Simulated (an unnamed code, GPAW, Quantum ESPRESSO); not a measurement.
# Cd6SeS5 (S on 83 % of the Se sites, one arrangement): spectral function in the small cell's zone, part 5 of 7

Aim: the bands of Cd6SeS5 (S on 83 % of the Se sites, one arrangement) unfolded onto the small cell's zone, to see what the second element does to them. Spin–orbit coupling is left out of the bands unless a step names it.

unnamed code, Quantum ESPRESSO 7.5 and GPAW 26.7.0; DFT, LDA, plane-wave PAW, default files, scalar-relativistic (the session's first sound run).

So far. Step 2 (Effective bands): The largest force component on a free atom is 0.029 eV/Å, so the atoms are at rest for these settings too. At the Fermi level the DOS is 0.57 states/eV a cell, a small value. Step 3 (Quantum ESPRESSO: self-consistent run): The run ends at a pressure of -6.28 GPa, with forces up to 0.034 eV/Å.

The structure was built from a prototype and need not be the compound's stable phase.

### Step 6. The same cell in GPAW

This step: DFT, LDA, PAW datasets of GPAW, plane waves, scalar-relativistic (GPAW 26.7.0).

GPAW, with its own PAW datasets and plane waves, is a further check on the main run's cell.

run.py reads:

```python
import json
import numpy as np
from ase import Atoms
from ase.parallel import paropen
from gpaw import GPAW, PW, FermiDirac, Mixer, MixerDif, setup_paths

atoms = Atoms(['Cd', 'Cd', 'Cd', 'Cd', 'Cd', 'Cd', 'S', 'S', 'Se', 'S', 'S', 'S'],
              cell=[[2.768333, -2.768333, -5.536666], [2.768333, 5.536666, 2.768333], [2.768333, -2.768333, 5.536666]],
              scaled_positions=[[0.658376, 0.333333, 0.002178], [0.490018, -0.008947, 0.497359], [0.832298, 0.675613, 0.497359], [0.001035, -0.008947, 0.002641], [0.343315, 0.675613, 0.002641], [0.174957, 0.333333, 0.497822], [0.749763, -0.000474, 0.25], [0.583019, 0.666038, 0.75], [0.916667, 0.333333, 0.75], [0.08357, 0.667141, 0.25], [0.416667, 0.333333, 0.25], [0.250314, 0.000629, 0.75]],
              pbc=(True, True, True))
params = dict(mode=PW(420),
              xc='LDA',
              kpts={'size': (6, 6, 6), 'gamma': True},
              occupations=FermiDirac(0.05),
              nbands=-14,
              maxiter=200,
              txt='gs.txt')
atoms.calc = calc = GPAW(**params)
atoms.get_potential_energy()
ef = calc.get_fermi_level()
nk, ns = len(calc.get_ibz_k_points()), calc.get_number_of_spins()
out = dict(free=atoms.get_potential_energy(force_consistent=True), ef=ef, nel=calc.get_number_of_electrons(), cell=atoms.cell[:], frac=atoms.get_scaled_positions(wrap=False),
           eig=[[calc.get_eigenvalues(k, s) for k in range(nk)] for s in range(ns)], forces=atoms.get_forces(apply_constraint=False))
out['site_potential'] = calc.get_atomic_electrostatic_potentials()
dos = calc.dos(shift_fermi_level=False)
e = ef + np.arange(-30, 12, 0.05)
out['e'], out['dos'] = e - ef, dos.raw_dos(e, width=0.1)
kpts = [[0.0, 0.0, 0.0], [-0.05, 0.1, -0.05], [-0.1, 0.2, -0.1], [-0.15, 0.3, -0.15], ..., [-0.4375, 0.0625, -0.4375]]  # list cut here
bands = calc.fixed_density(kpts=kpts, symmetry='off', txt='bands.txt', convergence={'bands': -3})
out['band_e'] = [[bands.get_eigenvalues(k, s) for k in range(len(kpts))] for s in range(ns)]
bands.write('bands.gpw', mode='all')
with paropen('out.json', 'w') as f:
    json.dump(out, f, default=lambda a: a.tolist())
```

Command:

```bash
OMP_NUM_THREADS=1 mpirun -n 8 gpaw python run.py > run.log
```

Numbers of over 12 decimals in the logs are rounded to 6 here.

The log of the run:

```text
__  _  _
 | _ |_)|_||  |
 |__||  | ||/\| - 26.7.0

units:  Angstrom and eV
cores:  8
OpenMP: True

Versions:

Paths:

Git-hashes:

OMP_NUM_THREADS: 1

Environment variables:
  GPAW_CPUPY:          False
  GPAW_DEBUG:          False
  GPAW_MPI_BACKEND:    cgpaw
  GPAW_MPI_OPTIONS:    None
  GPAW_NO_C_EXTENSION: False
  GPAW_NO_GPU_MPI:     False
  GPAW_TRACE:          False
  GPAW_USE_GPUS:       False

Input parameters:
  mode=PW(ecut=420.0),
  kpts=MonkhorstPack(size=(6, 6, 6), gamma=True),
  maxiter=200,
  nbands=-14,
  occupations=Occupations(name='fermi-dirac', width=0.05, fixmagmom=False),
  xc=XC(name='LDA')

Diagonalizing LCAO Hamiltonian
Converting LCAO to pw mode

                 S

                Cd    S
              S  Cd

         Cd     S     Cd

              Cd    Se
               Cd

              S

Atoms  # Å, Bohr magnetons
|    | symbol |         x |         y |         z |    initial magnetic moments |
|----|--------|-----------|-----------|-----------|-----------------------------|
|  0 |     Cd |  2.751410 |  0.016920 | -2.710372 | ( 0.0000,  0.0000,  0.0000) |
|  1 |     Cd |  2.708620 | -2.782925 |  0.015876 | ( 0.0000,  0.0000,  0.0000) |
|  2 |     Cd |  5.551255 |  0.059710 |  0.015876 | ( 0.0000,  0.0000,  0.0000) |
|  3 |     Cd | -0.014592 | -0.059713 | -0.015876 | ( 0.0000,  0.0000,  0.0000) |
|  4 |     Cd |  2.828043 |  2.782922 | -0.015876 | ( 0.0000,  0.0000,  0.0000) |
|  5 |     Cd |  2.785253 | -0.016923 |  2.710372 | ( 0.0000,  0.0000,  0.0000) |
|  6 |      S |  2.766365 | -2.770301 | -2.768333 | ( 0.0000,  0.0000,  0.0000) |
|  7 |      S |  5.534055 | -0.002611 |  2.768333 | ( 0.0000,  0.0000,  0.0000) |
|  8 |     Se |  5.536666 | -2.768336 | -0.000003 | ( 0.0000,  0.0000,  0.0000) |
|  9 |      S |  2.770301 |  2.770304 |  2.768336 | ( 0.0000,  0.0000,  0.0000) |
| 10 |      S |  2.768333 | -0.000003 | -0.000003 | ( 0.0000,  0.0000,  0.0000) |
| 11 |      S |  2.770944 | -2.765720 |  2.768336 | ( 0.0000,  0.0000,  0.0000) |

Unit cell  # Å
| periodic |        x |         y |         z |  lengths |     angles |
|----------|----------|-----------|-----------|----------|------------|
|      yes | 2.768333 | -2.768333 | -5.536666 | 6.781003 |  80.405932 |
|      yes | 2.768333 |  5.536666 |  2.768333 | 6.781003 | 109.471221 |
|      yes | 2.768333 | -2.768333 |  5.536666 | 6.781003 | 120.000000 |

Number of symmetries: 1
Symmetry operations  # r_c * U_cc + t_c -> r_c
|   | kind |            matrix            |
|---|------|------------------------------|
| 0 |  E   |  1, 0, 0,  0, 1, 0,  0, 0, 1 |

BZ-sampling:
  Number of BZ points: 216
  Number of IBZ points: 112

  Monkhorst-Pack size: [6, 6, 6]
  Monkhorst-Pack shift: [0.083333, 0.083333, 0.083333]

K-points  # in reciprocal-cell coordinates
|     |                                coordinates |     weight |
|-----|--------------------------------------------|------------|
|   0 | (  0.00000000,   0.00000000,   0.00000000) | 0.00462963 |
|   1 | (  0.00000000,   0.00000000,   0.16666667) | 0.00925926 |
|   2 | (  0.00000000,   0.00000000,   0.33333333) | 0.00925926 |
|   3 | (  0.00000000,   0.00000000,   0.50000000) | 0.00462963 |
|   4 | (  0.00000000,   0.16666667,  -0.33333333) | 0.00925926 |
|   5 | (  0.00000000,   0.16666667,  -0.16666667) | 0.00925926 |
|   6 | (  0.00000000,   0.16666667,   0.00000000) | 0.00925926 |
|   7 | (  0.00000000,   0.16666667,   0.16666667) | 0.00925926 |
|   8 | (  0.00000000,   0.16666667,   0.33333333) | 0.00925926 |
|   9 | (  0.00000000,   0.16666667,   0.50000000) | 0.00925926 |
| ... |                                            |            |
| 111 | (  0.50000000,   0.50000000,   0.50000000) | 0.00462963 |

Plane wave coefficients: 5005
Cutoff: 420.0 eV

Spin-components: 1 (collinear spins)
Bands:           68
Projectors:      66
Spin-degeneracy: 2
Datatype:        complex128

  Storage: CPU
  Wave functions: 607_452_160 bytes (75_931_520 per core)
  Projectors: 330_525_440 bytes (41_315_680 per core)

Parallelization:
  kpt:    8
  domain: 1
  band:   1

Density:
  Valence electrons: 108.0
  Components: 1
  Grid points: [35 35 35]
  Charge: 0.0  # |e|

Potential:
  Grid points: [35 35 35]

species:
  Cd:
    name:    Cadmium
    Z:       48.0
    valence: 12
    core:    36
    charge:  0.0  # [|e|]
    file:    Cd.LDA.gz
    compensation charges:
      type: gauss
      rc: 0.38  # [Å]
      lmax: 2
    cutoffs:
      filter: 2.12  # [Å]
      core: 2.62  # [Å]
    projectors
    | kind |    occ | energy [eV] | rcut [Å] |
    |------|--------|-------------|----------|
    |   5s |  2.000 |      -5.950 |    1.191 |
    |   5p |  0.000 |      -1.328 |    1.228 |
    |   4d | 10.000 |     -11.904 |    1.164 |
    |    s |        |      21.261 |    1.191 |
    |    p |        |      25.883 |    1.228 |
    |    d |        |      15.307 |    1.164 |

    Using partial waves for Cd as LCAO basis

  S:
    name:    Sulfur
    Z:       16.0
    valence: 6
    core:    10
    charge:  0.0  # [|e|]
    file:    S.LDA.gz
    compensation charges:
      type: gauss
      rc: 0.24  # [Å]
      lmax: 2
    cutoffs:
      filter: 1.77  # [Å]
      core: 1.66  # [Å]
    projectors
    | kind |    occ | energy [eV] | rcut [Å] |
    |------|--------|-------------|----------|
    |   3s |  2.000 |     -17.278 |    0.974 |
    |   3p |  4.000 |      -7.106 |    0.979 |
    |    s |        |       9.933 |    0.974 |
    |    p |        |      20.105 |    0.979 |
    |    d |        |       0.000 |    0.900 |

    Using partial waves for S as LCAO basis

  Se:
    name:    Selenium
    Z:       34.0
    valence: 6
    core:    28
    charge:  0.0  # [|e|]
    file:    Se.LDA.gz
    compensation charges:
      type: gauss
      rc: 0.27  # [Å]
      lmax: 2
    cutoffs:
      filter: 1.77  # [Å]
      core: 2.67  # [Å]
    projectors
    | kind |    occ | energy [eV] | rcut [Å] |
    |------|--------|-------------|----------|
    |   4s |  2.000 |     -17.472 |    0.847 |
    |   4p |  4.000 |      -6.656 |    1.005 |
    |    s |        |       9.739 |    0.847 |
    |    p |        |      20.555 |    1.005 |
    |    d |        |       0.000 |    0.847 |

    Using partial waves for Se as LCAO basis

Reference energy: -1032355.893269  # eV

eigensolver:
  PPCG
  Converge bands: occupied
  niter=2

density mixing:
  MSR1-Mixer
  Pratt-step length: 0.05
  Maximum mixing coefficient: 0.75
  Old densities: 10
  SVD Regularization: 0.005
  Good broyden scale: 1.0
  Trust region scale: 1.0
  Backstep threshold: 4.0
  History deletion threshold: 6.0
  Fourier metric: weight=20.0, sigma=0.015

occupation numbers:
  Fermi-Dirac:
    width: 0.0500  # eV

poisson solver:
  ecut: 3360.0  # eV

xc functional:
  name: None

convergence criteria:
- Maximum [total energy] change in last 3 cyles: 0.0005 eV / valence electron
- Maximum integral of absolute [dens]ity change: 0.0001 electrons / valence electron
- Maximum integral of absolute [eigenst]ate change: 4e-08 eV^2 / valence electron
maximum number of iterations: 200

SCF iterations
|iter     |      energy | eigst |  dens |
|---------|-------------|-------|-------|
|iter:   1|  -46.189114 | -0.55 |       |
|iter:   2|  -45.559758 | -1.78 | -1.15 |
|iter:   3|  -43.242965 | -0.87 | -1.19 |
|iter:   4|  -43.181221 | -2.56 | -1.72 |
|iter:   5|  -43.171740 | -3.19 | -2.17 |
|iter:   6|  -43.170666c| -3.98 | -2.71 |
|iter:   7|  -43.170519c| -5.04 | -3.13 |
|iter:   8|  -43.170526c| -6.04 | -3.72 |
|iter:   9|  -43.170525c| -6.83 | -4.12c|
|iter:  10|  -43.170526c| -7.84c| -4.77c|

Converged in 10 steps
Energy contributions relative to reference atoms: (reference = -1032355.893269)

Energy contributions:
  Kinetic:          72.284626
  Coulomb:         -64.052487
  Zero:              0.768106
  External:          0.000000
  Xc:              -52.166941
  Entropy:          -0.007661
  Spinorbit:         0.000000
  ----------------------------
  Free energy:     -43.174357
  Extrapolated:    -43.170526

dipole moment: (-17.816870, 69.458616, -20.083880)  # |e|*Ang

Fermi level: 5.398
Eigenvalues  # (at kpt = [0.000, 0.000, 0.000])
| band index |      eig [eV] | occ [0-2] |
|------------|---------------|-----------|
|          0 |        -7.539 |     2.000 |
|        ... |               |           |
|         46 |         3.605 |     2.000 |
|         47 |         4.202 |     2.000 |
|         48 |         4.323 |     2.000 |
|         49 |         4.489 |     2.000 |
|         50 |         4.495 |     2.000 |
|         51 |         4.561 |     2.000 |
|         52 |         5.249 |     1.904 |
|         53 |         5.254 |     1.895 |
|         54 |         5.692 |     0.006 |
|         55 |         7.764 |     0.000 |
|         56 |         7.779 |     0.000 |
|         57 |         8.451 |     0.000 |
|         58 |         8.474 |     0.000 |
|         59 |         8.621 |     0.000 |
|         60 |        10.574 |     0.000 |
|         61 |        10.688 |     0.000 |
|        ... |               |           |
|         67 |        12.870 |     0.000 |

No gap
No difference between direct/indirect transitions

Forces  # eV/Ang
|        x |        y |        z |
|----------|----------|----------|
|  0.00531 | -0.00532 |  0.00828 |  # Cd   0
| -0.00206 |  0.02159 | -0.01395 |  # Cd   1
| -0.02158 |  0.00207 | -0.01395 |  # Cd   2
|  0.02159 | -0.00206 |  0.01395 |  # Cd   3
|  0.00207 | -0.02158 |  0.01394 |  # Cd   4
| -0.00532 |  0.00531 | -0.00828 |  # Cd   5
| -0.03016 | -0.03015 |  0.00000 |  # S    6
| -0.01580 | -0.01578 |  0.00000 |  # S    7
| -0.00000 | -0.00000 |  0.00001 |  # Se   8
|  0.03016 |  0.03015 | -0.00001 |  # S    9
| -0.00000 | -0.00000 |  0.00001 |  # S   10
|  0.01580 |  0.01579 | -0.00002 |  # S   11

  Forces:   1.548  # ╸

Max RSS: 462.031  # MiB
```

Numbers from this step:

* free energy: -43.17 eV
* Fermi energy: 5.398 eV
* DOS at the Fermi level: 0.406 states/eV/cell

A(k,E), total over k along the path and E. Zero: Fermi level.

Values in eV⁻¹, 12 rows by 16 columns, each cell a mean:
```
0.0 0.4 0.0 0.0 0.0 0.0 0.6 0.4 0.0 0.0 0.4 0.8 0.7 0.8 0.5 0.0
0.0 0.5 0.4 0.0 0.0 0.4 0.2 0.0 0.4 0.0 0.4 0.0 0.0 0.0 0.4 0.0
0.6 0.1 0.4 0.0 0.2 0.5 0.0 0.0 0.6 0.6 0.2 0.0 0.0 0.0 0.1 0.3
0.5 0.0 0.1 0.9 0.7 0.0 0.3 0.8 0.2 0.5 0.2 1.5 1.0 0.0 0.0 0.7
2.4 1.4 0.1 0.1 0.0 0.3 0.6 0.3 1.9 2.4 1.5 0.4 0.8 0.5 0.0 0.1
0.4 0.9 1.9 1.6 1.1 0.6 0.2 0.7 0.4 0.3 0.2 0.0 0.0 0.8 0.1 1.0
0.0 0.5 0.6 0.1 0.8 0.3 0.8 0.4 0.3 0.0 0.4 0.0 0.0 0.6 2.1 0.7
0.0 0.0 0.4 1.0 1.0 1.5 0.9 0.6 0.0 0.0 0.3 0.3 0.0 0.5 0.6 0.9
0.0 0.0 0.0 0.1 0.1 0.0 0.0 0.0 0.0 0.0 0.0 0.6 0.9 0.3 0.0 0.1
0.0 0.0 0.0 0.1 0.1 0.1 0.0 0.0 0.0 0.0 0.0 0.0 0.1 0.1 0.1 0.1
1.1 1.6 2.8 3.3 3.0 2.5 2.0 1.7 1.2 1.1 1.5 1.7 2.0 2.2 2.3 3.1
3.7 3.0 2.0 1.4 1.6 2.0 2.6 3.0 3.4 3.8 3.2 2.9 2.9 2.6 2.2 1.5
```
Columns: k along the path (Å⁻¹) from 0 to 5.09 (not evenly spaced); rows upwards: E (eV) from -8.7 to 3.7.

Peaks of A(k,E) at the labelled points: for each region the eleven nearest the zero at most, each over 6 % of that point's highest, and the highest may be left out; weight and spread sum the levels within three half widths or 0.3 eV, so near peaks share levels. Peaks of the spectral function:

```csv
point,weight on,E (eV),A (1/eV),weight near the peak,rms spread of levels (eV)
Γ,total,-7.78,29.81,4.939,0.021
Γ,total,-0.9,14.21,2.977,0.063
Γ,total,0.3,6.269,0.996,0
X,total,-7.92,6.632,2.016,0.125
X,total,-7.66,7.637,3.979,0.169
X,total,-7.5,12.99,2.97,0.077
X,total,-6.88,6.381,0.984,0
X,total,-4.4,6.115,0.975,0
X,total,-2.3,12.47,1.99,0.011
X,total,-0.3,6.338,1,0.008
U,total,-7.86,11.36,3.034,0.107
U,total,-7.64,8.137,3.976,0.139
U,total,-7.54,7.924,2.231,0.089
U,total,-7.14,6.291,0.99,0.028
U,total,-3.76,9.724,1.974,0.043
U,total,-1.56,6.006,0.983,0.011
U,total,1.62,6.323,0.993,0
K,total,-7.86,11.78,3.111,0.109
K,total,-7.64,8.286,3.98,0.14
K,total,-7.54,7.457,2.046,0.064
K,total,-7.16,5.848,1.002,0.028
K,total,-3.76,10.1,1.988,0.025
K,total,-1.58,6.237,0.98,0.004
K,total,1.62,6.324,0.995,0
L,total,-8.06,15.33,3.005,0.039
L,total,-7.56,12.08,2.028,0.041
L,total,-5.06,6.213,0.997,0
L,total,-0.14,12.15,1.962,0.005
L,total,2.98,3.358,1.005,0.083
L,total,3.12,3.608,0.993,0.073
W,total,-7.9,7.41,3.017,0.071
W,total,-7.76,13.3,3.99,0.146
W,total,-7.5,6.658,2.943,0.126
W,total,-7.06,6.304,0.985,0.019
W,total,-3.36,12.68,2.972,0.111
W,total,-3.14,6.701,2.981,0.113
W,total,2.98,5.812,0.98,0.04
```

The DOS has structure finer than the step of the table below, so its rows give means over 0.5 eV, whole bins alone (the curve runs from -14.1 to 5.4 eV). Peaks (eV: height): -11.90: 30.4, -7.90: 115.

DOS against E, zero at the Fermi level; means over each step:

```
E (eV)  DOS (states/eV/cell)
 -13.5                     0
 -13.0                 0.560
 -12.5                  4.40
 -12.0                  17.7
 -11.5                  1.35
 -11.0                     0
 -10.5                     0
 -10.0                     0
  -9.5                     0
  -9.0                     0
  -8.5                0.0548
  -8.0                  59.8
  -7.5                  55.8
  -7.0                  4.38
  -6.5               0.00945
  -6.0                     0
  -5.5               0.00285
  -5.0                  2.18
  -4.5                  7.16
  -4.0                  9.80
  -3.5                  4.06
  -3.0                  5.01
  -2.5                  7.06
  -2.0                  9.18
  -1.5                  8.67
  -1.0                  9.18
  -0.5                  7.91
   0.0                  2.13
   0.5                 0.649
   1.0                  1.31
   1.5                  1.60
   2.0                  2.71
   2.5                  3.55
   3.0                  6.06
   3.5                  5.81
   4.0                  2.12
   4.5                  3.75
   5.0                  4.63
```

Levels are drawn here with a half width of 0.05 eV, so heights of A(k,E) don't compare between steps with other widths.

[end of part 5 of 7]

[Logs are printed without paths, hosts, clocks, repeated set-up lines and the standing remarks that a program may print on its own settings, such as how far it seeks lower states.]

[Hosts, paths, dates, database ids (printed as entryN), source tags and the programs' standing remarks are cut or masked in the printed files.]

[Maps of the electrostatic potential energy from the unnamed code leave out the sawtooth potential of an applied field or a dipole correction, so their vacuum need not be flat; work functions include it.]
